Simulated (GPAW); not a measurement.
# A GW run on SrCl2 (1T monolayer) in GPAW, with inputs changed

A base run on SrCl2 (1T monolayer), then changed inputs.

Program: GPAW 26.7.0. Level of theory: LDA and many-body steps on it, plane waves. Results are calculated unless marked as measured.

## 1. The structure

The cell holds 3 atoms: 1 Sr and 2 Cl. Its edges and angles: a = 4.305 Å, b = 4.305 Å, c = 14.400 Å, α = 90.0°, β = 90.0°, γ = 120.0°. Vacuum lies along c.

Structure file:

```xyz
3
Lattice="4.3053 0.0000 0.0000 -2.1527 3.7285 0.0000 0.0000 0.0000 14.4000" Properties=species:S:1:pos:R:3
Sr    0.0000    0.0000    7.2000
Cl    0.0000    2.4857    8.5755
Cl    2.1527    1.2428    5.8245
```

The structure was relaxed with LDA. The runs that relaxed it are not among those shown.

## 2. Base

This step: GPAW 26.7.0; G0W0 on LDA, plane waves, PAW.

G0W0 replaces the xc potential by the self-energy, built once from these orbitals. Only a window of levels is corrected, while the sums run over the empty bands that the input names.

Input file run.py:

```python
import json
import numpy as np
from gpaw.mpi import world
from gpaw.response.g0w0 import G0W0

gw = G0W0('full.gpw',
    filename='gw',
    kpts=[0, 2],
    bands=(10, 14),
    ecut=24,
    nbands=61,
    truncation='2D',
    integrate_gamma='sphere',
    q0_correction=True,
    frequencies={'type': 'nonlinear', 'domega0': 0.15, 'omega2': 15.0},
    eta=0.1,
    nblocksmax=True)
gw.calculate()
res = {mode: {k: v for k, v in r.items() if k != 'sigma_eskwn'}
       for mode, r in gw.all_results.items()}

if world.rank == 0:
    with open('result.json', 'w') as f:
        json.dump(res, f, default=lambda x: x.tolist())
```

Run with:

```
$ mpirun -n 8 gpaw python run.py
```

Numbers of over 12 decimals in the logs are rounded to 6 here.

The program printed:

```text
Using integrator: PointIntegrator
NonLinearFrequencyDescriptor(from 0.000 to 56.379 eV, 148 points)
Nonperiodic BCs:  [False False  True]
Using integrator: PointIntegrator
NonLinearFrequencyDescriptor(from 0.000 to 56.379 eV, 148 points)
Nonperiodic BCs:  [False False  True]
Applying analytical 2D correction to W:
    Evaluating Gamma point contribution to W on a 21x21x1 grid
  ___  _ _ _
 |   || | | |
 | | || | | |
 |__ ||_____|
 |___|

BZ k-points: Symmetries present (total): 12

  [... matrices ...]
36 k-points: 6 x 6 x 1 Monkhorst-Pack grid + [1/12,1/12,0.000000]
7 k-points in the irreducible part of the Brillouin zone
       k-points in crystal coordinates                weights
   0:     0.00000000    0.00000000    0.00000000          1/36
   1:     0.16666667    0.00000000    0.00000000          6/36
   2:     0.33333333   -0.16666667    0.00000000          6/36
   3:     0.33333333    0.00000000    0.00000000          6/36
   4:     0.33333333    0.33333333    0.00000000          2/36
   5:     0.50000000    0.33333333    0.00000000         12/36
   6:     0.50000000    0.50000000    0.00000000          3/36

Distributing spins, k-points and bands (1 x 2 x 4) over 1 process
Number of blocks: 8

Quasi particle states:
k-points (IBZ indices): [0, 2]
Band range: (10, 14)
  [... matrices ...]
Computational parameters:
Plane wave cut-off: 24 eV
Number of bands: 61
Coulomb cutoff: 2D
Broadening: 0.1 eV

fxc modes: GW
Kernel: RPA
Using full-frequency real axis integration
Summing all q:

Calculating screened Coulomb potential
2D Coulomb truncation
NonLinearFrequencyDescriptor(from 0.000 to 56.379 eV, 148 points)
Removing empty qpoint cache files...

Calculating chi0 body with:
    Ground state adapter containing:
    Number of spins: 1
    Number of kpoints: 36
    Number of irreducible kpoints: 7
    Number of completely occupied states: 12
    Number of partially occupied states: 12
    Occupied states memory: 7.59375 M / cpu

    Linear response parametrization:
    q_c: [1.3877787807814457e-17, 1.3877787807814457e-17, 0.0]
    Number of frequency points: 148
    Planewave cutoff: 24.0
    Number of bands: 61
    Number of planewaves: 65
    Broadening (eta): 0.1
    comm.size: 8
    kncomm.size: 1
    blockcomm.size: 8

    Memory estimate of potentially large arrays:
        chi0_wGG: 1.192665 M / cpu
Integrating chi0 body.

Symmetries of q_c:
    Direct symmetries (Uq -> q): 12
    Indirect symmetries (TUq -> q): 0
In total 12 allowed symmetries.

  [... matrices ...]
7 groups of equivalent kpoints. 80.555556% reduction.

Integral kind: spectral function
Integrating chi0 head and wings.

Symmetries of q_c:
    Direct symmetries (Uq -> q): 12
    Indirect symmetries (TUq -> q): 0
In total 12 allowed symmetries.

  [... matrices ...]
7 groups of equivalent kpoints. 80.555556% reduction.

Integral kind: spectral function wings

Calculating chi0 body with:
    Ground state adapter containing:
    Number of spins: 1
    Number of kpoints: 36
    Number of irreducible kpoints: 7
    Number of completely occupied states: 12
    Number of partially occupied states: 12
[... the further q-points ...]

Results:
f:      Occupation numbers
eps:     KS-eigenvalues [eV]
vxc:     KS vxc [eV]
exx:     Exact exchange [eV]
sigma:   Self-energies [eV]
dsigma:  Self-energy derivatives
Z:       Renormalization factors
qp:      QP-energies [eV]

k-point 0 (0): (0.000, 0.000, 0.000)                GW
band       f     eps     vxc     exx   sigma  dsigma       Z      qp
                                                                   GW
  10   1.000  -5.024 -16.863 -21.024   2.323  -0.202   0.832  -6.554
  11   1.000  -5.024 -16.863 -21.024   2.322  -0.202   0.832  -6.554
  12   0.000   0.879  -8.142  -4.005  -2.090  -0.126   0.888   2.697
  13   0.000   1.945 -11.820  -6.124  -2.286  -0.157   0.864   4.891

k-point 1 (2): (0.333, -0.167, 0.000)                GW
band       f     eps     vxc     exx   sigma  dsigma       Z      qp
                                                                   GW
  10   1.000  -5.300 -16.438 -20.639   2.311  -0.209   0.827  -6.864
  11   1.000  -4.893 -16.623 -20.840   2.319  -0.206   0.829  -6.466
  12   0.000   1.623 -11.435  -6.146  -2.162  -0.157   0.865   4.326
  13   0.000   1.948 -10.153  -5.120  -2.181  -0.149   0.870   4.430
```

The job ended after 69 s (8 MPI ranks of Intel Xeon Platinum 8375C at 2.90GHz (Ice Lake), shared host; peak memory 2.9 GiB).

Numbers from this step:

```
G0W0 gap on the points computed              : 9.163 eV
least direct G0W0 gap on the computed points : 9.251 eV
Z at the valence top                         : 0.8291
Z at the conduction bottom                   : 0.8880
starting gap on the mesh                     : 5.772 eV
k of the valence top                         : 0.3333, -0.1667, 0
k of the conduction bottom                   : 0, 0, 0
```

The gap on the mesh goes from 5.77 eV to 9.16 eV, a correction of +3.39 eV.

## 3. Unknown kernel

This step: G0W0 with a vertex from the B3LYP kernel on LDA, plane waves, PAW.

Edit run.py of step 2 so:

```diff
@@ -9,4 +9,4 @@
     bands=(10, 14),
-    ecut=24,
-    nbands=61,
+    ecut=32,
+    nbands=95,
     truncation='2D',
@@ -16,3 +16,4 @@
     eta=0.1,
-    nblocksmax=True)
+    nblocksmax=True,
+    xc='B3LYP')
 gw.calculate()
```

Run with:

```
$ mpirun -n 8 gpaw python run.py
```

The program printed:

```text
Using integrator: PointIntegrator
NonLinearFrequencyDescriptor(from 0.000 to 64.950 eV, 156 points)
Nonperiodic BCs:  [False False  True]
Using integrator: PointIntegrator
NonLinearFrequencyDescriptor(from 0.000 to 64.950 eV, 156 points)
Nonperiodic BCs:  [False False  True]

--- the script ended with ---
AttributeError: 'XCFlags' object has no attribute 'xc'
```

Wall time 18 s (8 MPI ranks); peak memory 1.7 GiB.

The run stopped with an error after 18 s.

The program's words: AttributeError: 'XCFlags' object has no attribute 'xc'

The fault put into this input: unknown kernel.

## 4. Side by side

Times are wall times on 8 MPI ranks of Intel Xeon Platinum 8375C at 2.90GHz (Ice Lake), shared host, good to a factor of about two.

| run | mesh | bands | screening cutoff (eV) | DFT gap (eV) | gap on the mesh (eV) | direct (eV) | time |
| --- | --- | --- | --- | --- | --- | --- | --- |
| base | 6×6×1 | 61 | 24 | 5.772 | 9.163 | 9.251 | 69 s |

## 5. Outcome

| Item | Value |
| --- | --- |
| base | 9.163 eV |
| known limits | not at the basis limit; no spin-orbit coupling |

Bands and cutoff are finite, so the gap is not at the basis limit. The miss can reach some tenths of an eV and take either sign; the mesh is an error of its own. These stock PAW sets were not made for GW. In the G0W0 run levels were corrected at 2 k points alone, so a gap called «on the mesh» is the least over those, and an edge elsewhere would be missed. Mesh or cutoff lie under what a gap needs, so these runs test behaviour and cost; their gaps are not to be quoted. The many-body steps are scalar-relativistic: spin-orbit coupling is not in them.

[Paths, hosts, dates, memory and timing lines, banners, echoed tables and standing remarks are left out of the program output.]

[Logs are printed without paths, hosts, clocks, repeated set-up lines and the standing remarks that a program may print on its own settings, such as how far it seeks lower states.]

[Runs of the session that timed out or met a known fault of the program may be left out.]

[Hosts, paths, dates, database ids (printed as entryN), source tags and the programs' standing remarks are cut or masked in the printed files.]
